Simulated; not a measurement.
# Tunnelling decay and corrugation (ordered overlayer): W(100)-(3x1)-I, hollow site; Cu(111)-(2x1)-S, hcp site; and others

A simple barrier model says that the current falls as exp(−2κz) with κ = 0.512 √φ (Å⁻¹, φ in eV). How well does that hold over real surfaces, and how fast does atomic contrast fade as the tip draws back?

How it was computed: unnamed code, plane waves with PAW datasets (the program's set soft_2), functional as listed; relaxed slabs, Tersoff-Hamann images of the filled states within the window listed under the Fermi level. κ is fitted to the planar mean between 3 and 5 Å over the top atom; the model's barrier is the work function plus half the window. A setpoint is the mean density at the height named.

What came out:

| surface | functional | work function (eV) | window (eV) | κ, model (Å⁻¹) | κ, fitted (Å⁻¹) | near setpoint (Å): corrugation (Å) | far setpoint (Å): corrugation (Å) |
| --- | --- | --- | --- | --- | --- | --- | --- |
| W(100)-(3x1)-I, hollow site | PBE-D3(BJ) | 3.74 | 0.20 | 1.00 | 1.14 | 2.5: 1.022 | 4: 0.808 |
| W(100)-(2x1)-Cl, hollow site | r2SCAN | 4.35 | 0.20 | 1.08 | 1.26 | 3: 0.167 | 5: 0.205 |
| Ta(100)-c(2x2)-In, hollow site | PBE | 4.35 | 0.20 | 1.08 | 1.21 | 3: 0.883 | 4.5: 0.494 |
| Cu(100)-p(2x2)-Au, bridge site | PBE | 4.63 | 0.40 | 1.13 | 1.21 | 3: 1.665 | 4.5: 0.970 |
| W(100)-c(2x2)-Au, hollow site | PBE | 4.68 | 0.40 | 1.13 | 1.22 | 3: 0.480 | 4.5: 0.194 |
| Co(0001)-(2x2)-H, hcp site | PBE | 4.91 | 0.50 | 1.16 | 1.21 | 2.5: 0.071 | 4: 0.041 |
| Au(110)-(1x3)-C, hollow site | PBE-D3(BJ) | 5.17 | 0.20 | 1.18 | 1.25 | 2.5: 0.997 | 4: 0.839 |
| Cr(110)-(rectangular two-atom cell)-As, hollow site | PBE | 5.18 | 0.50 | 1.19 | 1.32 | 2.5: 0.986 | 4: 0.402 |
| Nb(100)-p(2x2)-C, top site | LDA | 5.19 | 0.30 | 1.18 | 1.34 | 2.5: 1.169 | 4: 1.010 |
| Cu(111)-(2x1)-S, hcp site | r2SCAN | 5.54 | 0.30 | 1.22 | 1.40 | 2.5: 1.149 | 4: 0.460 |

What this shows: The fitted κ is 1.04 to 1.17 times the model's, and larger in 10 of 10. Momentum along the surface adds to κ² and raises it, while a barrier that has not reached its full height this near the surface lowers it. Worked for W(100)-(3x1)-I, hollow site: 0.512 × √(3.74 + 0.10) = 1.00 Å⁻¹; with the fitted 1.14 Å⁻¹ the current falls by exp(2 × 1.14) = 9.8 per Å.

**Limits.** The model has an s-wave tip and no forces between tip and sample. Semilocal potentials reach the vacuum level too fast, without an image tail. The surfaces are built from prototypes and need not be the stable ones; functionals, windows and heights differ between rows (the narrowest window from 0.2 eV on is taken, and runs with charge in the vacuum are left out), and rows with Cr, Mn, Fe, Co, Ni or Gd rest on one magnetic start or none. The table is a selection: not every member that was run is listed.

Measured cost of this study's runs, whether or not they are used above, on shared hosts:

| run | level | formula | atoms | k-mesh | cutoff | hardware | runs | wall time |
| --- | --- | --- | --- | --- | --- | --- | --- | --- |
| relaxation of atoms | PBE-D3(BJ) | W15I | 16 | 3×9×1 | 420 eV | 4 threads of Intel Xeon Platinum 8259CL at 2.50GHz (Skylake/Cascade Lake) | 1 | 2.6 min |
| SCF and DOS | PBE-D3(BJ) | W15I | 16 | 8×20×1 | 420 eV | 4 threads of Intel Xeon Platinum 8259CL at 2.50GHz (Skylake/Cascade Lake) | 1 | 5.3 min |
| SCF | LDA | W15I | 16 | 8×20×1 | 420 eV | 4 threads of Intel Xeon Platinum 8259CL at 2.50GHz (Skylake/Cascade Lake) | 1 | 3.7 min |
| SCF | r2SCAN | W15I | 16 | 8×20×1 | 500 eV | 4 threads of Intel Xeon Platinum 8259CL at 2.50GHz (Skylake/Cascade Lake) | 1 | 6.8 min |
| relaxation of atoms | r2SCAN | W10Cl | 11 | 5×9×1 | 500 eV | 4 threads of Arm Neoverse V1 | 1 | 5.5 min |
| SCF and DOS | r2SCAN | W10Cl | 11 | 10×20×1 | 500 eV | 4 threads of Arm Neoverse V1 | 1 | 5.1 min |
| SCF | RPBE | W10Cl | 11 | 10×20×1 | 420 eV | 4 threads of Arm Neoverse V1 | 1 | 2.6 min |
| SCF | PBE | W10Cl | 11 | 10×20×1 | 420 eV | 4 threads of Arm Neoverse V1 | 1 | 2.7 min |
| relaxation of atoms | PBE | Ta10In | 11 | 6×6×1 | 420 eV | 4 threads of Arm Neoverse N1 | 1 | 1.9 min |
| SCF and DOS | PBE | Ta10In | 11 | 14×14×1 | 420 eV | 4 threads of Arm Neoverse N1 | 1 | 2.6 min |
| SCF | r2SCAN | Ta10In | 11 | 14×14×1 | 500 eV | 4 threads of Arm Neoverse N1 | 1 | 5.1 min |
| SCF | RPBE | Ta10In | 11 | 14×14×1 | 420 eV | 4 threads of Arm Neoverse N1 | 1 | 2.5 min |
| relaxation of atoms | PBE | Cu16Au; W10Au | 11 to 17 | 6×6×1 | 420 eV | 4 threads of Intel Xeon Platinum 8488C (Sapphire Rapids) | 2 | 42 s to 4 min each |
| SCF and DOS | PBE | Cu16Au; W10Au | 11 to 17 | 12×12×1 to 14×14×1 | 420 eV | 4 threads of Intel Xeon Platinum 8488C (Sapphire Rapids) | 2 | 61 s to 3.6 min each |
| SCF | RPBE | Cu16Au | 17 | 12×12×1 | 420 eV | 4 threads of Intel Xeon Platinum 8488C (Sapphire Rapids) | 1 | 3.5 min |
| SCF | LDA | Cu16Au | 17 | 12×12×1 | 420 eV | 4 threads of Intel Xeon Platinum 8488C (Sapphire Rapids) | 1 | 3.4 min |
| relaxation of atoms | PBE, spin-polarised | Co16H | 17 | 7×7×1 | 420 eV | 4 threads of Arm Neoverse V1 | 1 | 5.7 min |
| SCF and DOS | PBE, spin-polarised | Co16H | 17 | 18×18×1 | 600 eV | 4 threads of Arm Neoverse V1 | 1 | 27 min |
| relaxation of atoms | PBE-D3(BJ) | Au15C | 16 | 3×10×1 | 420 eV | 4 threads of Arm Neoverse V2 | 1 | 8.1 min |
| SCF and DOS | PBE-D3(BJ) | Au15C | 16 | 6×20×1 | 420 eV | 4 threads of Arm Neoverse V2 | 1 | 5.4 min |
| SCF | r2SCAN | Au15C | 16 | 6×20×1 | 500 eV | 4 threads of Arm Neoverse V2 | 1 | 12 min |
| SCF | RPBE | Au15C | 16 | 6×20×1 | 420 eV | 4 threads of Arm Neoverse V2 | 1 | 4.5 min |
| relaxation of atoms | PBE | Cr8As | 9 | 7×10×1 | 420 eV | 4 threads of Arm Neoverse V2 | 1 | 94 s |
| SCF and DOS | PBE | Cr8As | 9 | 16×20×1 | 420 eV | 4 threads of Arm Neoverse V2 | 1 | 2.9 min |
| relaxation of atoms | LDA | Nb20C | 21 | 4×4×1 | 420 eV | 4 threads of Arm Neoverse V2 | 1 | 3.1 min |
| SCF and DOS | LDA | Nb20C | 21 | 10×10×1 | 420 eV | 4 threads of Arm Neoverse V2 | 1 | 5.7 min |
| relaxation of atoms | r2SCAN | Cu8S | 9 | 6×12×1 | 500 eV | 4 threads of Arm Neoverse V2 | 1 | 4.1 min |
| SCF and DOS | r2SCAN | Cu8S | 9 | 12×30×1 | 500 eV | 4 threads of Arm Neoverse V2 | 1 | 9.2 min |
